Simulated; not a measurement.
# Scatterers in a linear Zn chain, part 4 of 5

Wanted: T(E), conductance and thermopower of the chain with each of a few defects.

DFT PBE, plane waves, PAW; relaxation of a chain's period (the session's first sound run).

So far, conductance of the junction (G₀): step 5 (the open system, spin none, defect two Zn replaced by C, 2 …) 0.0963. Also conductance of the lead as this run defines it (G₀): step 3 (bands of the perfect wire) 0.208.

### 6. Relaxation of the scattering region, spin collinear, defect one Zn replaced by Hf

This step: DFT PBE, plane waves, PAW; relaxation of a junction in a chain, ends held.

System of this step: linear Zn chain, one Zn replaced by Hf. The cell holds 14 atoms: 13 Zn and 1 Hf. Its edges and angles: a = 7.500 Å, b = 7.500 Å, c = 36.915 Å, α = 90.0°, β = 90.0°, γ = 90.0°. Regions: held atoms, 7 atoms (7 Zn); free atoms, 7 atoms (6 Zn and 1 Hf). Vacuum lies along a and b. The structure's axis is c.

7 atoms at the defect are free to relax, while 7 stay where the perfect chain has them, so that the ends still repeat as a lead.

Input file input.yaml:

```yaml
crystal:
  lattice:
    - [7.5, 0.0, 0.0]
    - [0.0, 7.5, 0.0]
    - [0.0, 0.0, 36.9153470375]
  atoms:
    - { symbol: Zn, position: [0.5, 0.5, 0.0] }
    - { symbol: Zn, position: [0.5, 0.5, 0.069582649] }
    - { symbol: Zn, position: [0.5, 0.5, 0.139165299] }
    - { symbol: Zn, position: [0.5, 0.5, 0.208747948] }
    - { symbol: Zn, position: [0.5, 0.5, 0.278330597] }
    - { symbol: Zn, position: [0.5, 0.5, 0.347913246] }
    - { symbol: Zn, position: [0.5, 0.5, 0.417495896] }
    - { symbol: Hf, position: [0.5, 0.5, 0.5], spin: 1.0 }
    - { symbol: Zn, position: [0.5, 0.5, 0.582504104] }
    - { symbol: Zn, position: [0.5, 0.5, 0.652086754] }
    - { symbol: Zn, position: [0.5, 0.5, 0.721669403] }
    - { symbol: Zn, position: [0.5, 0.5, 0.791252052] }
    - { symbol: Zn, position: [0.5, 0.5, 0.860834701] }
    - { symbol: Zn, position: [0.5, 0.5, 0.930417351] }
magnetization:
  spin_polarized: true
kpoints:
  mp_grid: { grid: [1, 1, 2] }
scf:
  occupations: { method: fermi_dirac, width: 0.05 }
hamiltonian:
  xc: pbe
relax:
  constraints: [{ sites: [0, 1, 2, 3, 11, 12, 13] }]
  f_tol: 0.03
  max_steps: 40
```

Launch:

```console
$ dft run input.yaml --threads 4 --pin off --max-ram 8192MiB --backend cpu --events-out ev --progress --plain --runs-dir out
```

Numbers of over 12 decimals in the logs are rounded to 6 here.

The log of the run:

```text
[...]
Crystal: 14 atoms, lattice volume = 2076.488 Å³
Basis set: ecut = 420 eV, 40643 PW (Γ), exchange–correlation on 108×108×500 points (8 copies of the dense FFT grid, shifted against one another)
Bands: 110, of which v1, the nominal top of the filled ones, is band 91 counted from 1 (90 counted from 0)
Symmetry: 16 space group operations
[...]
k-points: 2
[...]
Starting moments: Σ|m| = 1 μB on 1 of 14 sites
[...]
SCF iter   1: F=—  HF=-58851.328671 eV  |F-HF|=—  |Δ(HF+E_count)|=         —  Δρ=5.93e-3 (↑5.93e-3 ↓4.95e-3)  dr2=6.52e0  dr2_m=7.14e-2  M=1.886 μB ∫|m|=1.890 μB  β_m=0.30  ethr=3.10e-3  ⟨swp⟩=13.5  Hψ=2199  notcnv=0
[...]
SCF iter  28: F=-58851.004971 eV  HF=-58851.004972 eV  |F-HF|=2.93e-7  |Δ(HF+E_count)|=   9.12e-7  Δρ=3.31e-6 (↑3.31e-6 ↓2.10e-6)  dr2=8.95e-7  dr2_m=4.65e-8  M=2.831 μB ∫|m|=2.854 μB  ethr=8.32e-9  ⟨swp⟩=2.0  Hψ=1450  notcnv=0
at 8 of the mixer's solves, the last at iteration 23, it left a direction of its history that read negative out of its fit and stepped the other way along it
SCF 1 converged in 28 iterations: F = -58851.004971 eV  dr2 = 8.95e-7
[...]
relax step   1: F+E_penalty+E_count = -58851.00497133 eV  Δ(F+E_penalty+E_count) = +0.000e0 eV  max|allowed force component| = 4.642e-1 eV/Å  Δτ_max = 0.0000 Å  (28 SCF iters, dr2 threshold 2.25e-5 eV, accepted)
[...]
Starting moments: Σ|m| = 1 μB on 1 of 14 sites; this step starts from the density that it was given
[...]
SCF iter  11: F=-58851.091004 eV  HF=-58851.091005 eV  |F-HF|=8.89e-7  |Δ(HF+E_count)|=   1.42e-6  Δρ=4.56e-6 (↑4.56e-6 ↓1.31e-6)  dr2=1.37e-6  dr2_m=9.71e-8  M=2.873 μB ∫|m|=2.919 μB  ethr=2.46e-9  ⟨swp⟩=2.0  Hψ=1540  notcnv=0
SCF 2 converged in 11 iterations: F = -58851.091004 eV  dr2 = 1.37e-6
relax step   2: F+E_penalty+E_count = -58851.09100442 eV  Δ(F+E_penalty+E_count) = -8.603e-2 eV  max|allowed force component| = 3.288e-1 eV/Å  Δτ_max = 0.0981 Å  (11 SCF iters, dr2 threshold 1.35e-5 eV, accepted)
SCF iter   1: F=—  HF=-58851.141185 eV  |F-HF|=—  |Δ(HF+E_count)|=         —  Δρ=1.36e-3 (↑1.36e-3 ↓5.61e-4)  dr2=6.50e-2  dr2_m=6.84e-3  M=2.921 μB ∫|m|=2.988 μB  β_m=0.65  ethr=2.72e-4  ⟨swp⟩=6.5  Hψ=1336  notcnv=0  defer=3
[...]
SCF iter  13: F=-58851.171953 eV  HF=-58851.171954 eV  |F-HF|=8.24e-7  |Δ(HF+E_count)|=   1.05e-6  Δρ=3.05e-6 (↑2.98e-6 ↓3.05e-6)  dr2=5.16e-7  dr2_m=8.52e-9  M=2.887 μB ∫|m|=2.992 μB  ethr=5.11e-10  ⟨swp⟩=2.0  Hψ=1446  notcnv=0
SCF 3 converged in 13 iterations: F = -58851.171953 eV  dr2 = 5.16e-7
relax step   3: F+E_penalty+E_count = -58851.17195315 eV  Δ(F+E_penalty+E_count) = -8.095e-2 eV  max|allowed force component| = 1.590e-1 eV/Å  Δτ_max = 0.1144 Å  (13 SCF iters, dr2 threshold 6.76e-6 eV, accepted)
[...]
relax step   4: F+E_penalty+E_count = -58851.13870700 eV  Δ(F+E_penalty+E_count) = +3.325e-2 eV  max|allowed force component| = 4.866e-1 eV/Å  Δτ_max = 0.1567 Å  (13 SCF iters, dr2 threshold 5.92e-6 eV, rejected (line search))
[...]
relax step   5: F+E_penalty+E_count = -58851.18518943 eV  Δ(F+E_penalty+E_count) = -1.324e-2 eV  max|allowed force component| = 4.303e-2 eV/Å  Δτ_max = 0.0563 Å  (13 SCF iters, accepted)
SCF iter   1: F=—  HF=-58851.185949 eV  |F-HF|=—  |Δ(HF+E_count)|=         —  Δρ=5.58e-5 (↑5.58e-5 ↓4.24e-5)  dr2=2.64e-4  dr2_m=3.89e-6  M=2.899 μB ∫|m|=3.015 μB  β_m=0.65  ethr=1.80e-6  ⟨swp⟩=3.2  Hψ=1051  notcnv=0  defer=1
[...]
SCF iter  10: F=-58851.185551 eV  HF=-58851.185551 eV  |F-HF|=3.59e-8  |Δ(HF+E_count)|=  8.66e-10  Δρ=4.81e-7 (↑4.81e-7 ↓2.02e-7)  dr2=4.05e-8  dr2_m=9.66e-10  M=2.902 μB ∫|m|=3.019 μB  ethr=2.84e-11  ⟨swp⟩=2.5  Hψ=1616  notcnv=0
SCF 6 converged in 10 iterations: F = -58851.185551 eV  dr2 = 4.05e-8
relax step   6: F+E_penalty+E_count = -58851.18555068 eV  Δ(F+E_penalty+E_count) = -3.613e-4 eV  max|allowed force component| = 7.030e-3 eV/Å  Δτ_max = 0.0106 Å  (10 SCF iters, accepted)
SCF converged after 10 iterations
Magnetization: 2.9016 μB (92.4508 up, 89.5492 down)
Absolute magnetization: 3.0453 μB (∫|ρ↑−ρ↓|, with the PAW one-centre terms)
[...]
Per-site moments (μB) at R_I (Å): [(-0.000314741, 1.059575), (-0.000184442, 1.059575), (0.000234133, 1.059575), (0.000972608, 1.059575), (0.00175544, 1.104214), (0.0052224, 1.078071), (0.060866, 1.078071), (1.146531, 1.145019), (0.060866, 1.078071), (0.0052224, 1.078071), (0.00175544, 1.104214), (0.000972608, 1.059575), (0.000234133, 1.059575), (-0.000184442, 1.059575)]
Free energy (F): -58851.185551 eV
[...]
Internal energy: -58851.111633 eV  (E = F + TS)
E sigma→0 (E₀):  -58851.148592 eV
Entropy (-TS):   -0.073918 eV (-5.280 meV/atom)
Fermi energy:    -1.079167 eV
[...]
--- Forces (eV/Å), atoms counted from 1 ---
  atom   1  Zn    -0.00000000    -0.00000000     0.00000000
  atom   2  Zn    -0.00000000     0.00000000    -0.02343795
  atom   3  Zn     0.00000000    -0.00000000    -0.03493734
  atom   4  Zn     0.00000000     0.00000000     0.27876490
  atom   5  Zn     0.00000000    -0.00000000    -0.00272072
  atom   6  Zn     0.00000000    -0.00000000     0.00357408
  atom   7  Zn     0.00000000     0.00000000    -0.00703042
  atom   8  Hf     0.00000000    -0.00000000     0.00000000
  atom   9  Zn    -0.00000000     0.00000000     0.00703042
  atom  10  Zn     0.00000000    -0.00000000    -0.00357408
  atom  11  Zn     0.00000000    -0.00000000     0.00272072
  atom  12  Zn     0.00000000     0.00000000    -0.27876490
  atom  13  Zn     0.00000000    -0.00000000     0.03493734
  atom  14  Zn     0.00000000    -0.00000000     0.02343795
  max |Σ_I F_I| component: 6.94e-18 eV/Å
--- Relaxed structure (6 steps of the walk, 5 accepted, 0 SCFs on fresh bases) ---
  F+E_penalty+E_count = -58851.18555068 eV   max|allowed force component| = 7.030e-3 eV/Å
  atoms:
    - { symbol: Zn, position: [0.5, 0.5, 0.0] }
    - { symbol: Zn, position: [0.5, 0.5, 0.069582649] }
    - { symbol: Zn, position: [0.5, 0.5, 0.139165299] }
    - { symbol: Zn, position: [0.5, 0.5, 0.208747948] }
    - { symbol: Zn, position: [0.5, 0.5, 0.281495] }
    - { symbol: Zn, position: [0.5, 0.5, 0.354009] }
    - { symbol: Zn, position: [0.5, 0.5, 0.424806] }
    - { symbol: Hf, position: [0.5, 0.5, 0.5] }
    - { symbol: Zn, position: [0.5, 0.5, 0.575194] }
    - { symbol: Zn, position: [0.5, 0.5, 0.645991] }
    - { symbol: Zn, position: [0.5, 0.5, 0.718505] }
    - { symbol: Zn, position: [0.5, 0.5, 0.791252052] }
    - { symbol: Zn, position: [0.5, 0.5, 0.860834701] }
    - { symbol: Zn, position: [0.5, 0.5, 0.930417] }
```

Wall time 3.2 min (4 threads of Arm Neoverse V1, shared host); peak memory 4.1 GiB; 12 min of CPU time.

Relaxation path:

```csv
step,energy less that of the first step (eV),largest force component (eV/Å)
1,0.0000,0.4642
2,-0.0860,0.3288
3,-0.1670,0.1590
4,-0.1337,0.4866
5,-0.1802,0.0430
6,-0.1806,0.0070
```

Relaxation step 4 was tried and not accepted.

The run keeps the 16 symmetry operations that it works with, so distortions that break them were not tested.

The atoms that moved most (Å):

| atom | dx | dy | dz | length |
| --- | --- | --- | --- | --- |
| Zn7 | 0.000 | 0.000 | 0.270 | 0.270 |
| Zn9 | 0.000 | 0.000 | -0.270 | 0.270 |
| Zn10 | 0.000 | 0.000 | -0.225 | 0.225 |
| Zn6 | 0.000 | 0.000 | 0.225 | 0.225 |
| Zn11 | 0.000 | 0.000 | -0.117 | 0.117 |
| Zn5 | 0.000 | 0.000 | 0.117 | 0.117 |

This step gave:

```
energy at zero smearing : -58851.1486 eV
total moment            : 2.902 μB
absolute moment         : 3.045 μB
```

Site moment by atom:

| atom | site moment (μB) |
| --- | --- |
| Zn1 | 0.00 |
| Zn2 | 0.00 |
| Zn3 | 0.00 |
| Zn4 | 0.00 |
| Zn5 | 0.00 |
| Zn6 | 0.01 |
| Zn7 | 0.06 |
| Hf8 | 1.15 |
| Zn9 | 0.06 |
| Zn10 | 0.01 |
| Zn11 | 0.00 |
| Zn12 | 0.00 |
| Zn13 | 0.00 |
| Zn14 | 0.00 |

The largest force component on a free atom ends at 0.007 eV/Å, under the limit of 0.03. Hf ends nearest to Zn at 2.78 Å and Zn at 2.78 Å; its sphere holds +1.15 μB.

(Continued in part 5 of 5.)

[Logs are printed without paths, hosts, clocks, repeated set-up lines and the standing remarks that a program may print on its own settings, such as how far it seeks lower states.]

[Hosts, paths, dates, database ids (printed as entryN), source tags and the programs' standing remarks are cut or masked in the printed files.]
